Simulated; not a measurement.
## Stretching the Bi chain started as a zigzag

Wanted: energy, moment and open channels of the Bi chain started as a zigzag from 12 % compression to 30 % stretch.

Calculated with an electronic-structure code; DFT PBE, plane waves, PAW; relaxation of a chain's period, in the first sound run; inputs show where later runs differ.

Report form: the programs' logs are mostly left out.

## Step 1: Starting point

The cell holds 2 atoms: 2 Bi. Cell: a = 9.000 Å, b = 7.500 Å, c = 4.966 Å, α = 90.0°, β = 90.0°, γ = 90.0°. Vacuum lies along a and b. The structure's axis is c.

Structure file:

```cif
data_structure
_symmetry_space_group_name_H-M 'P 1'
_symmetry_Int_Tables_number 1
_cell_length_a 9.0000
_cell_length_b 7.5000
_cell_length_c 4.9657
_cell_angle_alpha 90.000
_cell_angle_beta 90.000
_cell_angle_gamma 90.000
_cell_volume 335.18
loop_
_atom_site_label
_atom_site_type_symbol
_atom_site_fract_x
_atom_site_fract_y
_atom_site_fract_z
_atom_site_occupancy
Bi1 Bi 0.42666 0.50000 0.00000 1
Bi2 Bi 0.57334 0.50000 0.50000 1
```

## Step 2: The relaxed wire

Band widths follow the bond lengths, so the chain is relaxed first. The atoms and the third cell vector are free; the box across stays fixed as vacuum. Moments are seeded so that a magnetic state can form if it lies lower. A Fermi-Dirac smearing is set since the result may be a metal. The pressure printed is a third of the stress's trace over the whole box, vacuum included; only the stress along the axis is relaxed.

The input, input.yaml:

```yaml
crystal:
  lattice:
    - [9.0, 0.0, 0.0]
    - [0.0, 7.5, 0.0]
    - [0.0, 0.0, 4.9656972622]
  atoms:
    - { symbol: Bi, position: [0.426658109, 0.5, 0.0], spin: 0.5 }
    - { symbol: Bi, position: [0.573341891, 0.5, 0.5], spin: 0.5 }
magnetization:
  spin_polarized: true
kpoints:
  mp_grid: { grid: [1, 1, 17] }
scf:
  occupations: { method: fermi_dirac, width: 0.05 }
hamiltonian:
  xc: pbe
relax:
  cell: { fix: [a, b, alpha, beta, gamma] }
  max_steps: 60
```

Launch:

```console
$ dft run input.yaml --threads 4 --pin off --max-ram 8192MiB --backend cpu --events-out ev --progress --plain --runs-dir out
```

The job ended after 75 s (4 threads of AMD EPYC 7R43, shared host; peak memory 0.68 GiB).

The steps of the relaxation:

| step | energy less that of the first step (eV) | largest force component (eV/Å) | pressure (GPa) | volume (Å³) |
| --- | --- | --- | --- | --- |
| 1 | 0.0000 | 1.2174 | 0.66 | 335.18 |
| 2 | -0.3923 | 0.4746 | -0.49 | 333.94 |
| 3 | -0.4017 | 1.4195 | -1.33 | 320.75 |
| 4 | -0.6087 | 0.4719 | -0.82 | 318.13 |
| 5 | -0.7676 | 0.5376 | -0.63 | 301.38 |
| 6 | -0.8526 | 0.3787 | 0.21 | 285.04 |
| 7 | -0.8619 | 0.0730 | 0.03 | 280.78 |
| 8 | -0.8626 | 0.0019 | 0.05 | 282.03 |
| 9* | -0.8610 | 0.0012 | 0.05 | 282.03 |

Relaxation steps marked * repeat the geometry before them on a plane-wave basis chosen anew for their cell, so energy and pressure can jump there.

Forces are held to the 8 operations that the run works with; a distortion that breaks them can't arise in this run.

| cell as run | before | after | change |
| --- | --- | --- | --- |
| c (Å) | 4.966 | 4.178 | -15.9 % |

The atoms that moved most (Å, along periodic axes as changes of fractional coordinates times the final cell, across vacuum about the mean position):

| atom | dx | dy | dz | length |
| --- | --- | --- | --- | --- |
| Bi1 | -0.346 | 0.000 | 0.000 | 0.346 |
| Bi2 | 0.346 | 0.000 | 0.000 | 0.346 |

The relaxed structure:

```xyz
2
Lattice="9.0000 0.0000 0.0000 0.0000 7.5000 0.0000 0.0000 0.0000 4.1783" Properties=species:S:1:pos:R:3
Bi    3.4943    3.7500    0.0000
Bi    5.5057    3.7500    2.0891
```

This step gave:

- energy at zero smearing: -24791.8950 eV
- cell length along the wire: 4.178 Å

The cell's length comes to 4.178 Å with no moment. That is -16 % against the start, more than a small adjustment.

## Step 3: At a strained period, period over the relaxed period 0.88, k-mesh 1×1×22

This step: DFT PBE, plane waves, PAW; relaxation at a fixed period.

The period is set to 0.88 times the relaxed one and the atoms relax within it: the two rows can move towards or away from each other, so bond angles take up part of the strain.

The cell differs from the one that the last finished run ended in (c 4.178 → 3.677 Å).

input.yaml, the sections that differ from step 2:

```yaml
crystal:
  lattice:
    - [9.0, 0.0, 0.0]
    - [0.0, 7.5, 0.0]
    - [0.0, 0.0, 3.6768780259]
  atoms:
    - { symbol: Bi, position: [0.388258276, 0.5, 0.0], spin: 0.5 }
    - { symbol: Bi, position: [0.611741724, 0.5, 0.5], spin: 0.5 }
kpoints:
  mp_grid: { grid: [1, 1, 22] }
relax:
  max_steps: 40
# magnetization, scf, hamiltonian: as in step 2
```

Elapsed: 54 s, on 4 threads; peak memory 0.59 GiB; 77 s of CPU time.

Relaxation path:

| step | energy less that of the first step (eV) | largest force component (eV/Å) |
| --- | --- | --- |
| 1 | 0.0000 | 2.1570 |
| 2 | -0.0819 | 1.1253 |
| 3 | -0.1907 | 0.3418 |
| 4 | -0.1984 | 0.0833 |
| 5 | -0.1988 | 0.0004 |
| 6 | -0.1988 | 0.0005 |

The run keeps the 8 symmetry operations that it works with, so distortions that break them were not tested.

The atoms that moved most (Å):

| atom | dx | dy | dz | length |
| --- | --- | --- | --- | --- |
| Bi1 | -0.102 | 0.000 | 0.000 | 0.102 |
| Bi2 | 0.102 | 0.000 | 0.000 | 0.102 |

Final coordinates:

```xyz
2
Lattice="9.0000 0.0000 0.0000 0.0000 7.5000 0.0000 0.0000 0.0000 3.6769" Properties=species:S:1:pos:R:3
Bi    3.3924    3.7500    0.0000
Bi    5.6076    3.7500    1.8384
```

This step gave:

| Item | Value |
| --- | --- |
| energy at zero smearing | -24791.6428 eV |

The relaxation ends 99 meV an atom lower, with a largest force component of 4.7e-4 eV/Å. The starting moments have collapsed: the run ends non-magnetic.

## Step 4: The chain at a fixed length, period over the relaxed period 0.88, k-mesh 1×1×22

This step: DFT PBE, plane waves, PAW; channels and complex bands of a perfect chain.

The period is set to 0.88 times the relaxed one: the two rows can move towards or away from each other, so bond angles take up part of the strain.

input.yaml, the sections that differ from step 3:

```yaml
crystal:
  lattice:
    - [9.0, 0.0, 0.0]
    - [0.0, 7.5, 0.0]
    - [0.0, 0.0, 3.6768780259]
  atoms:
    - { symbol: Bi, position: [0.3769288623, 0.5, 0.0], spin: 0.5 }
    - { symbol: Bi, position: [0.6230711377, 0.5, 0.5], spin: 0.5 }
output:
  transmission:
    e_range: [-2, 2]
    de: 0.035
    kmesh: [1, 1]
    reduced_basis: true
    leads: [[0, 0]]
  stress: true
# magnetization, kpoints, scf, hamiltonian: as in step 3
# relax: removed
```

Elapsed: 4.9 min, on 4 threads; peak memory 0.71 GiB; 7.8 min of CPU time.

Numbers from this step:

```
channels at the energy nearest the Fermi level, spin up   : 2
channels at the energy nearest the Fermi level, spin down : 2
conductance of the lead as this run defines it            : 2.002 G₀
band gap                                                  : 0 eV
```

The open channels of the lead by energy, zero at the Fermi level:

| energy (eV) | spin up | spin down |
| --- | --- | --- |
| -2.00 | 2 | 2 |
| -1.90 | 2 | 2 |
| -1.79 | 2 | 2 |
| -1.69 | 2 | 2 |
| -1.58 | 2 | 2 |
| -1.48 | 2 | 2 |
| -1.37 | 2 | 2 |
| -1.23 | 2 | 2 |
| -1.12 | 2 | 2 |
| -1.02 | 2 | 2 |
| -0.92 | 2 | 2 |
| -0.81 | 2 | 2 |
| -0.70 | 2 | 2 |
| -0.60 | 2 | 2 |
| -0.49 | 2 | 2 |
| -0.39 | 2 | 2 |
| -0.28 | 2 | 2 |
| -0.18 | 2 | 2 |
| -0.07 | 2 | 2 |
| -0.01 | 2 | 2 |
| 0.07 | 2 | 2 |
| 0.17 | 3 | 3 |
| 0.28 | 3 | 3 |
| 0.38 | 3 | 3 |
| 0.48 | 0 | 0 |
| 0.59 | 2 | 2 |
| 0.69 | 2 | 2 |
| 0.80 | 2 | 2 |
| 0.91 | 2 | 2 |
| 1.01 | 2 | 2 |
| 1.11 | 2 | 2 |
| 1.22 | 2 | 2 |
| 1.36 | 2 | 2 |
| 1.47 | 2 | 2 |
| 1.57 | 2 | 2 |
| 1.68 | 2 | 2 |
| 1.78 | 2 | 2 |
| 1.89 | 2 | 2 |
| 1.99 | 2 | 2 |

At the computed energy nearest the Fermi level there are 2 spin-up and 2 spin-down channels, and the thermal average gives 2.00 G₀.

## Step 5: Strain along the wire, period over the relaxed period 0.92, k-mesh 1×1×21

This step: DFT PBE, plane waves, PAW; relaxation at a fixed period.

The period is set to 0.92 times the relaxed one and the atoms relax within it: the two rows can move towards or away from each other, so bond angles take up part of the strain.

The cell differs from the one that the last finished run ended in (c 3.677 → 3.844 Å).

input.yaml, the sections that differ from step 4:

```yaml
crystal:
  lattice:
    - [9.0, 0.0, 0.0]
    - [0.0, 7.5, 0.0]
    - [0.0, 0.0, 3.8440088453]
  atoms:
    - { symbol: Bi, position: [0.388258276, 0.5, 0.0], spin: 0.5 }
    - { symbol: Bi, position: [0.611741724, 0.5, 0.5], spin: 0.5 }
kpoints:
  mp_grid: { grid: [1, 1, 21] }
relax:
  max_steps: 40
# magnetization, scf, hamiltonian: as in step 4
# output: removed
```

Elapsed: 38 s, on 4 threads; peak memory 0.58 GiB.

The steps of the relaxation:

| step | energy less that of the first step (eV) | largest force component (eV/Å) |
| --- | --- | --- |
| 1 | 0.0000 | 1.1901 |
| 2 | 0.0449 | 1.2128 |
| 3 | -0.0650 | 0.2135 |
| 4 | -0.0676 | 0.0288 |
| 5 | -0.0677 | 0.0008 |

Relaxation step 2 was tried and not accepted.

The run keeps the 8 symmetry operations that it works with, so distortions that break them were not tested.

The atoms that moved most (Å):

| atom | dx | dy | dz | length |
| --- | --- | --- | --- | --- |
| Bi1 | -0.059 | 0.000 | 0.000 | 0.059 |
| Bi2 | 0.059 | 0.000 | 0.000 | 0.059 |

Final coordinates:

```xyz
2
Lattice="9.0000 0.0000 0.0000 0.0000 7.5000 0.0000 0.0000 0.0000 3.8440" Properties=species:S:1:pos:R:3
Bi    3.4351    3.7500    0.0000
Bi    5.5649    3.7500    1.9220
```

The relaxation ends 34 meV an atom lower, with a largest force component of 7.7e-4 eV/Å. No moment survives the cycle: this start ends non-magnetic.

## Step 6: The chain at a fixed length, period over the relaxed period 0.92, k-mesh 1×1×21

This step: DFT PBE, plane waves, PAW; channels and complex bands of a perfect chain.

The period is set to 0.92 times the relaxed one: the two rows can move towards or away from each other, so bond angles take up part of the strain.

input.yaml, the sections that differ from step 5:

```yaml
crystal:
  lattice:
    - [9.0, 0.0, 0.0]
    - [0.0, 7.5, 0.0]
    - [0.0, 0.0, 3.8440088453]
  atoms:
    - { symbol: Bi, position: [0.3816735686, 0.5, 0.0], spin: 0.5 }
    - { symbol: Bi, position: [0.6183264314, 0.5, 0.5], spin: 0.5 }
output:
  transmission:
    e_range: [-2, 2]
    de: 0.035
    kmesh: [1, 1]
    reduced_basis: true
    leads: [[0, 0]]
  stress: true
# magnetization, kpoints, scf, hamiltonian: as in step 5
# relax: removed
```

Run time: 4.2 min. Hardware: 4 threads; peak memory 0.74 GiB; 7 min of CPU time.

At the computed energy nearest the Fermi level there are 2 spin-up and 2 spin-down channels, and the thermal average gives 1.97 G₀.

## Step 7: Strain along the wire, period over the relaxed period 0.96, k-mesh 1×1×20

This step: DFT PBE, plane waves, PAW; relaxation at a fixed period.

The period is set to 0.96 times the relaxed one and the atoms relax within it: the two rows can move towards or away from each other, so bond angles take up part of the strain.

The cell differs from the one that the last finished run ended in (c 3.844 → 4.011 Å).

input.yaml, the sections that differ from step 6:

```yaml
crystal:
  lattice:
    - [9.0, 0.0, 0.0]
    - [0.0, 7.5, 0.0]
    - [0.0, 0.0, 4.0111396646]
  atoms:
    - { symbol: Bi, position: [0.388258276, 0.5, 0.0], spin: 0.5 }
    - { symbol: Bi, position: [0.611741724, 0.5, 0.5], spin: 0.5 }
kpoints:
  mp_grid: { grid: [1, 1, 20] }
relax:
  max_steps: 40
# magnetization, scf, hamiltonian: as in step 6
# output: removed
```

Run time: 32 s. Hardware: 4 threads; peak memory 0.58 GiB.

The steps of the relaxation:

| step | energy less that of the first step (eV) | largest force component (eV/Å) |
| --- | --- | --- |
| 1 | 0.0000 | 0.5034 |
| 2 | 0.0127 | 0.6415 |
| 3 | -0.0124 | 0.0590 |
| 4 | -0.0126 | 0.0135 |
| 5 | -0.0126 | 0.0001 |

Relaxation step 2 was tried and not accepted.

The run keeps the 8 symmetry operations that it works with, so distortions that break them were not tested.

The atoms that moved most (Å):

| atom | dx | dy | dz | length |
| --- | --- | --- | --- | --- |
| Bi1 | -0.025 | 0.000 | 0.000 | 0.025 |
| Bi2 | 0.025 | 0.000 | 0.000 | 0.025 |

Final coordinates:

```
Bi
1.0
     9.00000    0.00000    0.00000
     0.00000    7.50000    0.00000
     0.00000    0.00000    4.01114
Bi
2
Direct
  0.38544 0.50000 0.00000
  0.61456 0.50000 0.50000
```

The relaxation ends 6.3 meV an atom lower, with a largest force component of 1.3e-4 eV/Å. No moment survives the cycle: this start ends non-magnetic.

## Step 8: At a set period, period over the relaxed period 0.96, k-mesh 1×1×20

This step: DFT PBE, plane waves, PAW; channels and complex bands of a perfect chain.

The period is set to 0.96 times the relaxed one: the two rows can move towards or away from each other, so bond angles take up part of the strain.

input.yaml, the sections that differ from step 7:

```yaml
crystal:
  lattice:
    - [9.0, 0.0, 0.0]
    - [0.0, 7.5, 0.0]
    - [0.0, 0.0, 4.0111396646]
  atoms:
    - { symbol: Bi, position: [0.3854358192, 0.5, 0.0], spin: 0.5 }
    - { symbol: Bi, position: [0.6145641808, 0.5, 0.5], spin: 0.5 }
output:
  transmission:
    e_range: [-2, 2]
    de: 0.035
    kmesh: [1, 1]
    reduced_basis: true
    leads: [[0, 0]]
  stress: true
# magnetization, kpoints, scf, hamiltonian: as in step 7
# relax: removed
```

Wall time 2.3 min (4 threads); peak memory 0.73 GiB.

At the computed energy nearest the Fermi level there are 1 spin-up and 1 spin-down channels, and the thermal average gives 1.00 G₀.

For the conductance of the lead as this run defines it, step 4 gave 2.00 G₀; this run, with period over the relaxed period 0.96 and k-mesh 1×1×20, gives 1.00 G₀ (-50 %).

## Step 9: Strain along the wire, period over the relaxed period 1, k-mesh 1×1×20

This step: DFT PBE, plane waves, PAW; relaxation at a fixed period.

The period is set to 1.0 times the relaxed one and the atoms relax within it, as the point of reference.

input.yaml, the sections that differ from step 8:

```yaml
crystal:
  lattice:
    - [9.0, 0.0, 0.0]
    - [0.0, 7.5, 0.0]
    - [0.0, 0.0, 4.178270484]
  atoms:
    - { symbol: Bi, position: [0.388258276, 0.5, 0.0], spin: 0.5 }
    - { symbol: Bi, position: [0.611741724, 0.5, 0.5], spin: 0.5 }
relax:
  max_steps: 40
# magnetization, kpoints, scf, hamiltonian: as in step 8
# output: removed
```

Wall time 7.1 s (4 threads); peak memory 0.6 GiB.

Hardly anything moved in the relaxation; the energy changed by under 0.2 meV an atom.

## Step 10: The chain at a fixed length, period over the relaxed period 1, k-mesh 1×1×20

This step: DFT PBE, plane waves, PAW; channels and complex bands of a perfect chain.

The period is set to 1.0 times the relaxed one, as the point of reference.

Edit input.yaml of step 9 so:

```diff
@@ -16,3 +16,9 @@
   xc: pbe
-relax:
-  max_steps: 40
+output:
+  transmission:
+    e_range: [-2, 2]
+    de: 0.035
+    kmesh: [1, 1]
+    reduced_basis: true
+    leads: [[0, 0]]
+  stress: true
```

It took 2 min on 4 threads; peak memory 0.8 GiB.

At the computed energy nearest the Fermi level there are 1 spin-up and 1 spin-down channels, and the thermal average gives 1.00 G₀.

## Step 11: Strain along the wire, period over the relaxed period 1.04, k-mesh 1×1×19

This step: DFT PBE, plane waves, PAW; relaxation at a fixed period.

The period is set to 1.04 times the relaxed one and the atoms relax within it: the two rows can move towards or away from each other, so bond angles take up part of the strain.

The cell differs from the one that the last finished run ended in (c 4.178 → 4.345 Å).

input.yaml, the sections that differ from step 10:

```yaml
crystal:
  lattice:
    - [9.0, 0.0, 0.0]
    - [0.0, 7.5, 0.0]
    - [0.0, 0.0, 4.3454013034]
  atoms:
    - { symbol: Bi, position: [0.388258276, 0.5, 0.0], spin: 0.5 }
    - { symbol: Bi, position: [0.611741724, 0.5, 0.5], spin: 0.5 }
kpoints:
  mp_grid: { grid: [1, 1, 19] }
relax:
  max_steps: 40
# magnetization, scf, hamiltonian: as in step 10
# output: removed
```

Run time: 20 s. Hardware: 4 threads; peak memory 0.62 GiB.

The relaxation ends 4.9 meV an atom lower, with a largest force component of 4.5e-4 eV/Å.

## Step 12: At a set period, period over the relaxed period 1.04, k-mesh 1×1×19

This step: DFT PBE, plane waves, PAW; channels and complex bands of a perfect chain.

The period is set to 1.04 times the relaxed one: the two rows can move towards or away from each other, so bond angles take up part of the strain.

input.yaml, the sections that differ from step 11:

```yaml
crystal:
  lattice:
    - [9.0, 0.0, 0.0]
    - [0.0, 7.5, 0.0]
    - [0.0, 0.0, 4.3454013034]
  atoms:
    - { symbol: Bi, position: [0.3910050967, 0.5, 0.0], spin: 0.5 }
    - { symbol: Bi, position: [0.6089949033, 0.5, 0.5], spin: 0.5 }
output:
  transmission:
    e_range: [-2, 2]
    de: 0.035
    kmesh: [1, 1]
    reduced_basis: true
    leads: [[0, 0]]
  stress: true
# magnetization, kpoints, scf, hamiltonian: as in step 11
# relax: removed
```

Elapsed: 2.3 min, on 4 threads; peak memory 0.85 GiB; 5.3 min of CPU time.

At the computed energy nearest the Fermi level there are 1 spin-up and 1 spin-down channels, and the thermal average gives 1.00 G₀. The change of length costs 0.024 eV a cell and leaves no moment.

Between step 4 and this run (period over the relaxed period 1.04 and k-mesh 1×1×19) the value for the conductance of the lead as this run defines it moves from 2.00 G₀ to 1.00 G₀ (-50 %).

## Step 13: At a strained period, period over the relaxed period 1.08, k-mesh 1×1×18

This step: DFT PBE, plane waves, PAW; relaxation at a fixed period.

The period is set to 1.08 times the relaxed one and the atoms relax within it: the two rows can move towards or away from each other, so bond angles take up part of the strain.

The cell differs from the one that the last finished run ended in (c 4.345 → 4.513 Å).

input.yaml, the sections that differ from step 12:

```yaml
crystal:
  lattice:
    - [9.0, 0.0, 0.0]
    - [0.0, 7.5, 0.0]
    - [0.0, 0.0, 4.5125321227]
  atoms:
    - { symbol: Bi, position: [0.388258276, 0.5, 0.0], spin: 0.5 }
    - { symbol: Bi, position: [0.611741724, 0.5, 0.5], spin: 0.5 }
kpoints:
  mp_grid: { grid: [1, 1, 18] }
relax:
  max_steps: 40
# magnetization, scf, hamiltonian: as in step 12
# output: removed
```

It took 27 s on 4 threads; peak memory 0.65 GiB.

The relaxation ends 17 meV an atom lower, with a largest force component of 2.8e-4 eV/Å.

## Step 14: At a set period, period over the relaxed period 1.08, k-mesh 1×1×18

This step: DFT PBE, plane waves, PAW; channels and complex bands of a perfect chain.

The period is set to 1.08 times the relaxed one: the two rows can move towards or away from each other, so bond angles take up part of the strain.

input.yaml, the sections that differ from step 13:

```yaml
crystal:
  lattice:
    - [9.0, 0.0, 0.0]
    - [0.0, 7.5, 0.0]
    - [0.0, 0.0, 4.5125321227]
  atoms:
    - { symbol: Bi, position: [0.3936740971, 0.5, 0.0], spin: 0.5 }
    - { symbol: Bi, position: [0.6063259029, 0.5, 0.5], spin: 0.5 }
output:
  transmission:
    e_range: [-2, 2]
    de: 0.035
    kmesh: [1, 1]
    reduced_basis: true
    leads: [[0, 0]]
  stress: true
# magnetization, kpoints, scf, hamiltonian: as in step 13
# relax: removed
```

Elapsed: 2.8 min, on 4 threads; peak memory 0.85 GiB; 5.5 min of CPU time.

At the computed energy nearest the Fermi level there are 1 spin-up and 1 spin-down channels, and the thermal average gives 1.00 G₀. The change of length costs 0.099 eV a cell and leaves no moment.

Between step 4 and this run (period over the relaxed period 1.08 and k-mesh 1×1×18) the value for the conductance of the lead as this run defines it moves from 2.00 G₀ to 1.00 G₀ (-50 %).

(Part 1 of 2 ends here.)

[Logs are printed without paths, hosts, clocks, repeated set-up lines and the standing remarks that a program may print on its own settings, such as how far it seeks lower states.]

[Hosts, paths, dates, database ids (printed as entryN), source tags and the programs' standing remarks are cut or masked in the printed files.]
